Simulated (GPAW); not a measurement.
Records of electronic-structure calculations.

```
! title: STM contrast on 1T-TaSe2 monolayer
! method: GPAW, PAW setups; slab in vacuum (and 1 further level or step)
! program: GPAW 26.7.0
! settings of one run: mode pw, cutoff 400 eV, PBE, k mesh (9, 9), fermi-dirac smearing, smearing width 0.05 eV, nbands 160, dipole on, probe 5.8 Å, height 4 Å, vac 8 Å, STM (-1.5, 2) V
! cost: 3 runs, 3.5 min in all on 1 thread of Intel Xeon Platinum 8488C (Sapphire Rapids), shared host (the runs of this entry)
! notes: The cell holds an odd number of electrons, so without spin polarisation it must come out metallic and without a moment, whatever its true state. The layer’s cell and atoms come from the relaxation; spin-orbit coupling and temperature are left out.
! work function, upper and lower face: 4.738 and 4.728 eV
! dipole along the normal: -4.6e-4 e Å
! corrugation at -1.5 V: 0.350 Å
! corrugation at 2 V: 0.101 Å
CELL_PARAMETERS angstrom
3.50404 0.00000 0.00000
-1.75202 3.03459 0.00000
0.00000 0.00000 19.30490
ATOMIC_POSITIONS crystal
Se 0.66667 0.33333 0.41440
Ta 0.00000 0.00000 0.50000
Se 0.33333 0.66667 0.58559
```

[Logs are printed without paths, hosts, clocks, repeated set-up lines and the standing remarks that a program may print on its own settings, such as how far it seeks lower states.]

[Hosts, paths, dates, database ids (printed as entryN), source tags and the programs' standing remarks are cut or masked in the printed files.]
